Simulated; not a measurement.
### Structural relaxation of random alloy of the tetragonal HfO2-TiO2 line, x = 0.3125 (96 atoms)

The cell holds 96 atoms: 22 Hf, 64 O and 10 Ti. Its edges and angles: a = 10.246 Å, b = 10.144 Å, c = 10.598 Å, α = 99.7°, β = 90.2°, γ = 90.1°. It derives from HfO2 (tetragonal HfO2-TiO2) and TiO2, repeated 2×2×2. tetragonal HfO2-TiO2: 96 atoms, 10 of 32 Hf sites given to Ti at random, cell and internal coordinates interpolated linearly between the end members (Vegard's rule), displaced by a Gaussian of 0.02 Å. Lattice constants are starting values near those of PBE; then relaxed.

| Item | Value |
| --- | --- |
| method | Kohn-Sham DFT, PBE, PAW (set soft_2), plane waves (and 3 further levels or steps) |
| program | unnamed code |
| settings of one run | cutoff 420 eV, 2×2×2 k-mesh, Fermi-Dirac occupations, smearing width 0.025 eV, threads 6, repeats 1×1×1, PAW set soft 2 |
| cost | 8 runs, 5.1 min in all on 1 × NVIDIA H100 80GB HBM3 with 6 threads of AMD EPYC 7R13 (Zen 3), shared host (the runs of this entry) |
| notes | Between filled and empty levels lie 2.76 eV (on the run’s k-points); a semilocal functional tends to put such gaps too low. The host structure and its lattice constant were typed by rule, without a check against the phase diagram. No spin–orbit coupling is included, so levels derived from the heavy atoms are approximate. |
| energy change in the relaxation | -117.1 meV/atom |
| r.m.s. displacement | 0.513 Å |
| largest displacement | 0.828 Å |
| free energy per atom | -4243.1313 eV/atom |
| density | 8.304 g/cm³ |
| pressure | -0.00198 GPa |
| r.m.s. force component | 0.00153 eV/Å |
| spacing of highest filled and lowest empty level | 2.763 eV |
| wall time of the 8 DFT runs | 5.1 min |

Relaxation lowers the energy by 117 meV/atom and moves atoms by 0.51 Å r.m.s.; the r.m.s. force component goes from 0.69 to 0.0015 eV/Å. Displacements are taken in the final cell, so they leave out its strain. By the final cutoffs 32 of 256 bonded pairs parted and 0 joined. The cell grew by 5.6 % in volume.

[Hosts, paths, dates, database ids (printed as entryN), source tags and the programs' standing remarks are cut or masked in the printed files.]
